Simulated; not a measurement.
**AlP (model cell, started as CsCl type): the cell at rest**

Task: relax AlP (model cell, started as CsCl type) tightly.

Program: an electronic-structure code. Level of theory: DFT PBE, scalar-relativistic, plane waves, PAW. Results are calculated unless marked as measured.

The structure was built from a prototype and need not be the compound's stable phase.

## 1. Starting point

It takes space group Pm-3m (No. 221, cubic). The conventional cell has a = 2.984 Å, b = 2.984 Å, c = 2.984 Å, α = 90.00°, β = 90.00°, γ = 90.00°. Nearest to Al lie 8 P at 2.58 Å. Nearest to P lie 8 Al at 2.58 Å. Farther neighbours are not listed.

## 2. Probe on a coarse mesh

A quick single point on a coarse mesh tells whether the cell has a gap and how far it is from rest, which sets the k mesh and smearing that follow.

input.yaml

```yaml
crystal:
  lattice:
    - [2.98421, 0.0, 0.0]
    - [0.0, 2.98421, 0.0]
    - [0.0, 0.0, 2.98421]
  atoms:
    - { symbol: Al, position: [0.0, 0.0, 0.0] }
    - { symbol: P, position: [0.5, 0.5, 0.5] }
kpoints:
  mp_grid: { grid: [6, 6, 6] }
hamiltonian:
  xc: pbe
scf:
  occupations: { method: gaussian, width: 0.1 }
output:
  forces: true
  stress: true
  eigenvalues: true
```

Started as:

```console
> dft run input.yaml --threads 4 --pin off --max-ram 7168MiB --backend cpu --events-out ev --progress --plain --runs-dir out
```

Numbers of over 12 decimals in the logs are rounded to 6 here.

Output:

```text
Engine: dft, aarch64-unknown-linux-gnu
Pseudopotentials: kind: paw
Pseudopotential: Al, paw, valence charge 3, recommended cutoff 420 eV (normal), Al.paw
Pseudopotential: P, paw, valence charge 5, recommended cutoff 420 eV (normal), P.paw
Functional definition: PBE
  parameter kappa = 0.804
  parameter beta = 0.066725
  exchange = pbe_x(kappa = kappa, mu = beta*pi^2/3)
[...]
--- Band table (eV; the first three rows and the last of 20) ---
  k-point 0: bands = ["-3.9847", "10.5140", "10.5140", "10.5140", "13.7313", "13.7818", "13.7818", "24.5473"]
  k-point 1: bands = ["-3.5643", "7.2617", "10.8459", "10.8459", "14.1524", "14.2354", "17.6155", "21.3222"]
  k-point 2: bands = ["-2.3704", "3.6344", "11.7282", "11.7282", "15.2906", "15.5844", "18.2675", "18.2675"]
  k-point 19: bands = ["3.8978", "6.9430", "6.9430", "6.9430", "9.9820", "9.9820", "9.9820", "13.3106"]
[key lines of the parts left out:]
SCF converged after 6 iterations
Free energy (F): -1292.843537 eV
Fermi energy:    11.269812 eV
P = ⅓ Tr σ = 16.6258 GPa (166.258 kbar)
```

Wall time 0.23 s (4 threads of Arm Neoverse V2, shared host); peak memory 0.24 GiB.

This step gave:

```yaml
pressure: 16.63 GPa
volume_per_atom: 13.29 Å³
gap_on_the_k_mesh: 0 eV
```

The coarse mesh shows no gap and a pressure of 16.6 GPa.

## 3. Coarse relaxation

The start is far from rest, so a relaxation with loose tolerances brings it close first.

input.yaml: that of step 2 with these lines changed.

```diff
@@ -18 +18,6 @@
   eigenvalues: true
+relax:
+  adjacent_minimum: "off"
+  f_tol: 0.05
+  max_steps: 80
+  cell: { stress_tol: 0.5 }
```

Output:

```text
[...]
Crystal: 2 atoms, lattice volume = 26.576 Å³
Basis set: ecut = 420 eV, 485 PW (Γ), exchange–correlation on 40×40×40 points (8 copies of the dense FFT grid, shifted against one another)
Bands: 8, of which v1, the nominal top of the filled ones, is band 4 counted from 1 (3 counted from 0)
Symmetry: 48 space group operations
[...]
k-points: 20 of 216
[...]
--- Relaxed structure (4 steps of the walk, 4 accepted, 1 SCFs on fresh bases) ---
  F+E_penalty+E_count = -1293.00800260 eV   max|allowed force component| = 3.205e-31 eV/Å   (the final SCF, on the basis selected at the relaxed cell)
  cell:  # Å, volume = 30.0719 Å³
    - [3.109713, 0, 0]
    - [0, 3.109713, 0.0]
    - [0, 0, 3.109713]
  atoms:
    - { symbol: Al, position: [0, 0, 0] }
    - { symbol: P, position: [0.5, 0.5, 0.5] }
[key lines of the parts left out:]
SCF converged after 4 iterations
Free energy (F): -1293.008003 eV
Fermi energy:    9.594008 eV
P = ⅓ Tr σ = 0.1491 GPa (1.491 kbar)
```

It took 0.87 s on 4 threads; peak memory 0.27 GiB.

Relaxation path:

```
step  energy less that of the first step (eV)  largest force component (eV/Å)  pressure (GPa)  volume (Å³)
   1                                   0.0000                          0.0000           16.63        26.58
   2                                  -0.1536                          0.0000            3.31        29.19
   3                                  -0.1620                          0.0000            0.56        29.92
   4                                  -0.1623                          0.0000            0.03        30.07
  5*                                  -0.1645                          0.0000            0.15        30.07
```

Relaxation steps marked * repeat the geometry before them on a plane-wave basis chosen anew for their cell, so energy and pressure can jump there.

The run keeps the 48 symmetry operations that it works with, so distortions that break them were not tested.

```
conventional cell, symmetrised  before  after   change
                         a (Å)   2.984  3.110   +4.2 %
                         b (Å)   2.984  3.110   +4.2 %
                         c (Å)   2.984  3.110   +4.2 %
              volume (Å³/atom)   13.29  15.04  +13.2 %
```

The relaxed structure:

```xyz
2
Lattice="3.1097 0.0000 0.0000 0.0000 3.1097 0.0000 0.0000 0.0000 3.1097" Properties=species:S:1:pos:R:3 pbc="T T T"
Al    0.0000    0.0000    0.0000
P     1.5549    1.5549    1.5549
```

This step gave:

* pressure: 0.1491 GPa
* volume per atom: 15.04 Å³

In this step the volume went from 13.29 to 15.04 Å³/atom.

## 4. Relaxation

Harmonic phonons are second derivatives at a point where the forces vanish, and they are wanted at zero stress, so atoms and cell are relaxed first.

input.yaml, the sections that differ from step 3:

```yaml
crystal:
  lattice:
    - [3.1097126836, 0.0, 0.0]
    - [0.0, 3.1097126836, 0.0]
    - [0.0, 0.0, 3.1097126836]
  atoms:
    - { symbol: Al, position: [0.0, 0.0, 0.0] }
    - { symbol: P, position: [0.5, 0.5, 0.5] }
kpoints:
  mp_grid: { grid: [12, 12, 12] }
relax:
  adjacent_minimum: "off"
  f_tol: 0.005
  max_steps: 80
  cell: { stress_tol: 0.05 }
# hamiltonian, scf, output: as in step 3
```

Output:

```text
[...]
Crystal: 2 atoms, lattice volume = 30.072 Å³
Basis set: ecut = 420 eV, 619 PW (Γ), exchange–correlation on 48×48×48 points (8 copies of the dense FFT grid, shifted against one another)
Bands: 8, of which v1, the nominal top of the filled ones, is band 4 counted from 1 (3 counted from 0)
[... 1 set-up line as in the run before ...]
[...]
k-points: 84 of 1728
[...]
SCF iter   1: F=—  HF=-1292.951431 eV  |F-HF|=—  |Δ(HF+E_count)|=         —  Δρ=2.98e-3  dr2=4.99e-3  ethr=1.77e-3  ⟨swp⟩=5.2  Hψ=5435  notcnv=0
[...]
SCF iter   6: F=-1292.949668 eV  HF=-1292.949668 eV  |F-HF|=1.01e-10  |Δ(HF+E_count)|=  5.47e-10  Δρ=6.19e-7  dr2=1.73e-10  ethr=7.66e-11  ⟨swp⟩=2.7  Hψ=2920  notcnv=0
SCF 1 converged in 6 iterations: F = -1292.949668 eV  dr2 = 1.73e-10
[...]
relax step   1: F+E_penalty+E_count = -1292.94966777 eV  Δ(F+E_penalty+E_count) = +0.000e0 eV  max|allowed force component| = 1.044e-30 eV/Å  Δτ_max = 0.0000 Å  P = +1.036 GPa  Ω = 30.072 Å³  (6 SCF iters, dr2 threshold 1.00e-7 eV, accepted)
Crystal: 2 atoms, lattice volume = 30.380 Å³
[...]
SCF iter   4: F=-1292.950631 eV  HF=-1292.950631 eV  |F-HF|=3.39e-10  |Δ(HF+E_count)|=   3.23e-7  Δρ=2.21e-6  dr2=1.03e-9  ethr=2.50e-9  ⟨swp⟩=3.4  Hψ=3307  notcnv=0
SCF 2 converged in 4 iterations: F = -1292.950631 eV  dr2 = 1.03e-9
relax step   2: F+E_penalty+E_count = -1292.95063068 eV  Δ(F+E_penalty+E_count) = -9.629e-4 eV  max|allowed force component| = 2.301e-31 eV/Å  Δτ_max = 0.0000 Å  P = +0.061 GPa  Ω = 30.380 Å³  energy of the carried Pulay correction = -8.403e-5 eV  (4 SCF iters, dr2 threshold 2.00e-7 eV, accepted)
Crystal: 2 atoms, lattice volume = 30.400 Å³
[...]
SCF iter   3: F=-1292.950629 eV  HF=-1292.950629 eV  |F-HF|=2.89e-9  |Δ(HF+E_count)|=   1.02e-8  Δρ=2.59e-6  dr2=3.70e-9  ethr=1.17e-10  ⟨swp⟩=4.6  Hψ=2498  notcnv=0
SCF 3 converged in 3 iterations: F = -1292.950629 eV  dr2 = 3.70e-9
[...]
relax step   3: F+E_penalty+E_count = -1292.95062917 eV  Δ(F+E_penalty+E_count) = +1.503e-6 eV  max|allowed force component| = 1.253e-31 eV/Å  Δτ_max = 0.0000 Å  P = +0.001 GPa  Ω = 30.400 Å³  energy of the carried Pulay correction = -8.935e-5 eV  (3 SCF iters, dr2 threshold 9.39e-9 eV, accepted)
[...]
SCF iter   4: F=-1292.950732 eV  HF=-1292.950732 eV  |F-HF|=5.18e-11  |Δ(HF+E_count)|=   1.99e-9  Δρ=4.15e-7  dr2=5.29e-12  ethr=1.00e-12  ⟨swp⟩=4.9  Hψ=3993  notcnv=0
SCF 4 converged in 4 iterations: F = -1292.950732 eV  dr2 = 5.29e-12
relax step   4: F+E_penalty+E_count = -1292.95073162 eV  Δ(F+E_penalty+E_count) = -1.024e-4 eV  max|allowed force component| = 3.328e-31 eV/Å  Δτ_max = 0.0000 Å  P = +0.007 GPa  Ω = 30.400 Å³  stress off target by 7.27e-3 GPa  SCF on the basis re-selected at this cell (its energy is not comparable with the rows above)  (4 SCF iters)
[...]
SCF converged after 4 iterations
Free energy (F): -1292.950732 eV
[...]
Internal energy: -1292.944451 eV  (E = F + TS)
E sigma→0 (E₀):  -1292.947592 eV
Entropy (-TS):   -0.006280 eV (-3.140 meV/atom)
Fermi energy:    9.535575 eV
[...]
--- Stress (GPa, compression-positive) ---
        0.007273      -0.000000       0.000000
       -0.000000       0.007273       0.000000
        0.000000       0.000000       0.007273
  P = ⅓ Tr σ = 0.0073 GPa (0.073 kbar)
--- Band table (eV; the first three rows and the last of 84) ---
[...]
--- Relaxed structure (3 steps of the walk, 3 accepted, 1 SCFs on fresh bases) ---
[...]
cell:  # Å, volume = 30.3995 Å³
    - [3.120965, 0, 0]
    - [0, 3.120965, 0.0]
    - [0, 0.0, 3.120965]
  atoms:
    - { symbol: Al, position: [0, 0, 0] }
    - { symbol: P, position: [0.5, 0.5, 0.5] }
```

Wall time 1.7 s (4 threads); peak memory 0.3 GiB.

Step by step:

```
step  energy less that of the first step (eV)  largest force component (eV/Å)  pressure (GPa)  volume (Å³)
   1                                   0.0000                          0.0000            1.04        30.07
   2                                  -0.0010                          0.0000            0.06        30.38
   3                                  -0.0010                          0.0000            0.00        30.40
  4*                                  -0.0011                          0.0000            0.01        30.40
```

Relaxation steps marked * repeat the geometry before them on a plane-wave basis chosen anew for their cell, so energy and pressure can jump there.

Forces are held to the 48 operations that the run works with; a distortion that breaks them can't arise in this run.

```
conventional cell, symmetrised  before  after  change
                         a (Å)   3.110  3.121  +0.4 %
                         b (Å)   3.110  3.121  +0.4 %
                         c (Å)   3.110  3.121  +0.4 %
              volume (Å³/atom)   15.04  15.20  +1.1 %
```

Final coordinates:

```cif
data_structure
_symmetry_space_group_name_H-M 'P 1'
_symmetry_Int_Tables_number 1
_cell_length_a 3.1210
_cell_length_b 3.1210
_cell_length_c 3.1210
_cell_angle_alpha 90.000
_cell_angle_beta 90.000
_cell_angle_gamma 90.000
_cell_volume 30.40
loop_
_atom_site_label
_atom_site_type_symbol
_atom_site_fract_x
_atom_site_fract_y
_atom_site_fract_z
_atom_site_occupancy
Al1 Al 0.00000 0.00000 0.00000 1
P2 P 0.50000 0.50000 0.50000 1
```

Numbers from this step:

| Property | Result |
| --- | --- |
| pressure | 0.007273 GPa |
| volume per atom | 15.20 Å³ |

In this step the volume went from 15.04 to 15.20 Å³/atom.

## 5. Tight relaxation

Phonons need a cell at rest on their own settings, so the relaxation is repeated with tight tolerances on forces and stress on the k mesh and occupations of the first response run.

input.yaml, the sections that differ from step 4:

```yaml
crystal:
  lattice:
    - [3.1209647278, 0.0, 0.0]
    - [0.0, 3.1209647278, 0.0]
    - [0.0, 0.0, 3.1209647278]
  atoms:
    - { symbol: Al, position: [0.0, 0.0, 0.0] }
    - { symbol: P, position: [0.5, 0.5, 0.5] }
scf:
  occupations: { method: methfessel_paxton, width: 0.15 }
relax:
  adjacent_minimum: "off"
  f_tol: 0.001
  max_steps: 60
  cell: { stress_tol: 0.01 }
# kpoints, hamiltonian, output: as in step 4
```

Output:

```text
[...]
Crystal: 2 atoms, lattice volume = 30.400 Å³
Basis set: ecut = 420 eV, 619 PW (Γ), exchange–correlation on 48×48×48 points (8 copies of the dense FFT grid, shifted against one another)
Bands: 8, of which v1, the nominal top of the filled ones, is band 4 counted from 1 (3 counted from 0)
[... 1 set-up line as in the run before ...]
[...]
k-points: 84 of 1728
[...]
P = ⅓ Tr σ = -0.0024 GPa (-0.024 kbar)
--- Band table (eV; the first three rows and the last of 84) ---
[...]
--- Relaxed structure (1 steps of the walk, 1 accepted, 1 SCFs on fresh bases) ---
[...]
cell:  # Å, volume = 30.3995 Å³
    - [3.1209647278, 0.0, 0.0]
    - [0.0, 3.1209647278, 0.0]
    - [0.0, 0.0, 3.1209647278]
  atoms:
    - { symbol: Al, position: [0.0, 0.0, 0.0] }
    - { symbol: P, position: [0.5, 0.5, 0.5] }
[key lines of the parts left out:]
SCF converged after 5 iterations
Free energy (F): -1292.947797 eV
Fermi energy:    9.535147 eV
```

It took 0.97 s on 4 threads; peak memory 0.3 GiB; 3.2 s of CPU time.

Little changed from the start: no atom moved by 0.005 Å and no cell edge by 0.1 %.

Numbers from this step:

- pressure: -0.002439 GPa

The forces vanish by symmetry and the pressure is -0.002 GPa, within the tolerances set. The cell now holds 15.20 Å³/atom.

## 6. Summary of results

| Property | Result |
| --- | --- |
| space group after relaxation (within 0.01 Å) | Pm-3m |
| lattice constant a | 3.121 Å |
| lattice constant b | 3.121 Å |
| lattice constant c | 3.121 Å |
| volume per atom | 15.2 Å³ |

In words: The forces vanish by symmetry and the pressure is -0.002 GPa, within the tolerances set. The cell now holds 15.20 Å³/atom. The relaxation keeps the symmetry of its start, so it says nothing on stability against lower symmetry. The starting cell was built on a prototype and not taken from a measurement, so the phase need not exist.

[Logs are printed without paths, hosts, clocks, repeated set-up lines and the standing remarks that a program may print on its own settings, such as how far it seeks lower states.]

[Hosts, paths, dates, database ids (printed as entryN), source tags and the programs' standing remarks are cut or masked in the printed files.]
